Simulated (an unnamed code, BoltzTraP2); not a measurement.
# Carriers in Ca3CO (invented, antiperovskite type), part 2 of 4

How do electrons and holes move in Ca3CO (invented, antiperovskite type)? Find the band edges, their curvature and the transport coefficients against doping.

unnamed code; DFT PBEsol, scalar-relativistic, plane waves, PAW.

So far, gap on the ground-state mesh (eV): step 3 (relaxation, smearing width 0.1 eV) 0.295; step 4 (smearing width 0.01 eV) 0.295. The relaxed cell has a = 4.471 Å (conventional setting).

### 6. Band mesh and path

A mesh of 12×12×12 points at fixed density shows where the extrema lie and feeds the interpolation.

Contents of input.yaml:

```yaml
crystal:
  lattice:
    - [4.4709058279, 0.0, 0.0]
    - [0.0, 4.4709058279, 0.0]
    - [0.0, 0.0, 4.4709058279]
  atoms:
    - { symbol: C, position: [0.0, 0.0, 0.0] }
    - { symbol: O, position: [0.5, 0.5, 0.5] }
    - { symbol: Ca, position: [0.5, 0.5, 0.0] }
    - { symbol: Ca, position: [0.5, 0.0, 0.5] }
    - { symbol: Ca, position: [0.0, 0.5, 0.5] }
kpoints:
  mp_grid: { grid: [8, 8, 8] }
  band_path:
    path:
      - [[0.0, 0.0, 0.0], [0.0, 0.5, 0.0], [0.5, 0.5, 0.0], [0.0, 0.0, 0.0], [0.5, 0.5, 0.5], [0.0, 0.5, 0.0]]
      - [[0.5, 0.5, 0.5], [0.5, 0.5, 0.0]]
    npoints: 8
hamiltonian:
  xc: pbesol
scf:
  occupations: { method: gaussian, width: 0.01 }
  n_extra_bands: 11
output:
  eigenvalues: true
  boltztrap: { nscf_kmesh: [12, 12, 12] }
checkpoint:
  read: start.run
  write: ck
  compress: false
  write_wavefunctions: false
  write_every: 100000
```

Command:

```sh
dft run input.yaml --threads 4 --pin off --max-ram 9216MiB --backend cpu --events-out ev --progress --plain --runs-dir out
```

Numbers of over 12 decimals in the logs are rounded to 6 here.

The log of the run:

```text
Warning: checkpoint.read: basis.xc_grid differs: saved 2, current 1 (points along each axis for each point of the dense box; where the key is left out runs that use forces, runs that use the stress, dielectric runs by a finite field, finite-displacement phonons, runs of phonons.displacement_patterns under a GGA or a meta-GGA, phonons by method: dfpt, dielectric runs by the response, runs on support functions, runs on [...]
[...]
Crystal: 5 atoms, lattice volume = 89.369 Å³
Basis set: ecut = 420 eV, 1743 PW (Γ)
Bands: 31, of which v1, the nominal top of the filled ones, is band 20 counted from 1 (19 counted from 0)
Symmetry: 48 space group operations
[...]
k-points: 35 of 512
[...]
SCF iter   3: F=-6189.693400 eV  HF=-6189.693400 eV  |F-HF|=4.28e-9  |Δ(HF+E_count)|=   3.66e-9  Δρ=3.26e-6  dr2=1.69e-9  ethr=2.72e-11  ⟨swp⟩=1.0  Hψ=2485  notcnv=0
SCF 1 converged in 3 iterations: F = -6189.693400 eV  dr2 = 1.69e-9
[...]
NSCF: frozen V_eff on 50 k-points
[...]
SCF converged after 3 iterations
Free energy (F): -6189.693400 eV
[...]
Internal energy: -6189.693400 eV  (E = F + TS)
E sigma→0 (E₀):  -6189.693400 eV
Fermi energy:    9.195523 eV
[...]
--- Band table (eV; the first three rows and the last of 35) ---
  k-point 0: bands = [... 16 lower, 4.3972, 9.0478, 9.0478, 9.0478, 9.3431, 9.3431, 9.5649, 9.5649, ... 7 higher]
  k-point 1: bands = [... 16 lower, 4.3670, 8.1415, 8.7963, 8.7963, 9.4843, 9.5858, 9.6155, 9.9550, ... 7 higher]
  k-point 2: bands = [... 16 lower, 4.2975, 7.2344, 8.5022, 8.5022, 9.7497, 9.8773, 9.9888, 10.6564, ... 7 higher]
  k-point 34: bands = [... 16 lower, 2.5521, 7.9972, 7.9972, 7.9972, 10.6224, 10.6224, 10.6224, 11.5012, ... 7 higher]
```

The job ended after 3.9 s (4 threads of Arm Neoverse V2, shared host; peak memory 0.38 GiB; 15 s of CPU time).

Numbers from this step:

- free energy: -6189.6934 eV

Electronic bands along the path, in eV, zero at the Fermi level of the run; v1 is the highest filled band, c1 the lowest empty one:

```
    point     v4     v3     v2     v1    c1    c2    c3    c4
        Γ  -4.80  -0.15  -0.15  -0.15  0.15  0.15  0.37  0.37
  halfway  -4.90  -1.96  -0.69  -0.69  0.55  0.68  0.79  1.46
        X  -4.99  -2.81  -0.95  -0.95  0.79  1.49  1.77  2.49
  halfway  -5.09  -2.40  -1.53  -1.04  1.34  1.84  2.36  2.38
        M  -5.19  -1.96  -1.96  -1.13  2.19  2.19  2.35  2.35
  halfway  -5.00  -1.98  -1.47  -0.89  1.04  1.09  1.59  1.60
        Γ  -4.80  -0.15  -0.15  -0.15  0.15  0.15  0.37  0.37
  halfway  -5.75  -1.98  -1.29  -1.29  1.31  1.31  1.84  2.15
        R  -6.64  -1.20  -1.20  -1.20  1.43  1.43  1.43  2.31
  halfway  -5.85  -2.04  -1.57  -1.12  1.62  2.08  2.13  2.30
        X  -4.99  -2.81  -0.95  -0.95  0.79  1.49  1.77  2.49
jump to R  -6.64  -1.20  -1.20  -1.20  1.43  1.43  1.43  2.31
  halfway  -5.95  -1.63  -1.63  -1.17  1.85  1.91  1.91  2.49
        M  -5.19  -1.96  -1.96  -1.13  2.19  2.19  2.35  2.35
```

On this path the gap is direct, 0.30 eV, with the valence top at Γ and the conduction bottom at Γ.

### 7. Curvature at the band edges

The curvature is taken from levels at small steps around each extremum, in 13 directions and at two step lengths.

input.yaml, the sections that differ from step 6:

```yaml
kpoints:
  mp_grid: { grid: [8, 8, 8] }
output:
  eigenvalues: true
  eigenstates:
    kpoints:
      - [0.0, 0.0, 0.0]
      - [0.005692534, 0.0, 0.0]
      - [0.0, 0.005692534, 0.0]
      - [0.0, 0.0, 0.005692534]
      - [0.004025229, 0.004025229, 0.0]
      - [0.004025229, -0.004025229, 0.0]
      - [0.004025229, 0.0, 0.004025229]
      - [0.004025229, 0.0, -0.004025229]
      [... 98 more points cut here ...]
# crystal, hamiltonian, scf, checkpoint: as in step 6
```

The log of the run:

```text
[...]
Crystal: 5 atoms, lattice volume = 89.369 Å³
Basis set: ecut = 420 eV, 1743 PW (Γ)
Bands: 31, of which v1, the nominal top of the filled ones, is band 20 counted from 1 (19 counted from 0)
Symmetry: 48 space group operations
[...]
k-points: 35 of 512
[...]
SCF iter   3: F=-6189.693400 eV  HF=-6189.693400 eV  |F-HF|=4.28e-9  |Δ(HF+E_count)|=   3.66e-9  Δρ=3.26e-6  dr2=1.69e-9  ethr=2.72e-11  ⟨swp⟩=1.0  Hψ=2485  notcnv=0
SCF 1 converged in 3 iterations: F = -6189.693400 eV  dr2 = 1.69e-9
[...]
SCF converged after 3 iterations
Free energy (F): -6189.693400 eV
[...]
Internal energy: -6189.693400 eV  (E = F + TS)
E sigma→0 (E₀):  -6189.693400 eV
Fermi energy:    9.195523 eV
[...]
--- Band table (eV; the first three rows and the last of 35) ---
  k-point 0: bands = [... 16 lower, 4.3972, 9.0478, 9.0478, 9.0478, 9.3431, 9.3431, 9.5649, 9.5649, ... 7 higher]
  k-point 1: bands = [... 16 lower, 4.3670, 8.1415, 8.7963, 8.7963, 9.4843, 9.5858, 9.6155, 9.9550, ... 7 higher]
  k-point 2: bands = [... 16 lower, 4.2975, 7.2344, 8.5022, 8.5022, 9.7497, 9.8773, 9.9888, 10.6564, ... 7 higher]
  k-point 34: bands = [... 16 lower, 2.5521, 7.9972, 7.9972, 7.9972, 10.6224, 10.6224, 10.6224, 11.5012, ... 7 higher]
```

The job ended after 3.8 s (4 threads; peak memory 0.39 GiB).

This step gave:

| Item | Value |
| --- | --- |
| gap | 0.2953 eV |
| least direct gap at the extrema | 0.2953 eV |

Principal masses from central differences at 0.008 and 0.03 1/Å; none where several bands meet, where no mass tensor could be fitted or where the gap at the point is too small for a parabola. Band extrema:

```
      band  point  k1  k2  k3  valleys in the zone  degeneracy  E - E_VBM (eV)  direct gap there (eV)  m1 (m_e)  m2 (m_e)  m3 (m_e)  DOS mass of one valley (m_e)  conductivity mass (m_e)  non-parabolicity (1/eV)
conduction      Γ   0   0   0                    1           2          0.2953                 0.2953         -         -         -                             -                        -                        -
   valence      Γ   0   0   0                    1           3               0                 0.2953         -         -         -                             -                        -                        -
```

Cartesian directions of the cell. Directional masses, by row:

```
      band  point  branch from the edge  offset from the edge (eV)  m along 100 (m_e)  m along 010 (m_e)  m along 001 (m_e)  m along 110 (m_e)  m along 101 (m_e)  m along 011 (m_e)  m along 111 (m_e)
conduction      Γ                     1                          0               0.82               0.82               0.82              0.193              0.193              0.193              0.108
conduction      Γ                     2                          0             0.0589             0.0589             0.0589              0.075              0.075              0.075              0.108
   valence      Γ                     1                          0              0.265              0.265              0.265              0.265              0.265              0.265              0.104
   valence      Γ                     2                          0              0.265              0.265              0.265             0.0797             0.0797             0.0797              0.104
   valence      Γ                     3                          0             0.0362             0.0362             0.0362             0.0525             0.0525             0.0525             0.0619
```

Band alignment, in eV, zero at the valence-band maximum:

```
              energy (eV)
conduction Γ         0.29
conduction Γ         0.29
   valence Γ         0.00
   valence Γ         0.00
   valence Γ         0.00
```

The refined gap is 0.295 eV, within a few meV of the value on the ground-state mesh. The valence top is threefold here, which spin–orbit coupling would split.

(Part 2 of 4 ends here.)

[Launcher and loader lines and one remark on files are left out of these logs.]

[Logs are printed without paths, hosts, clocks, repeated set-up lines and the standing remarks that a program may print on its own settings, such as how far it seeks lower states.]

[Hosts, paths, dates, database ids (printed as entryN), source tags and the programs' standing remarks are cut or masked in the printed files.]
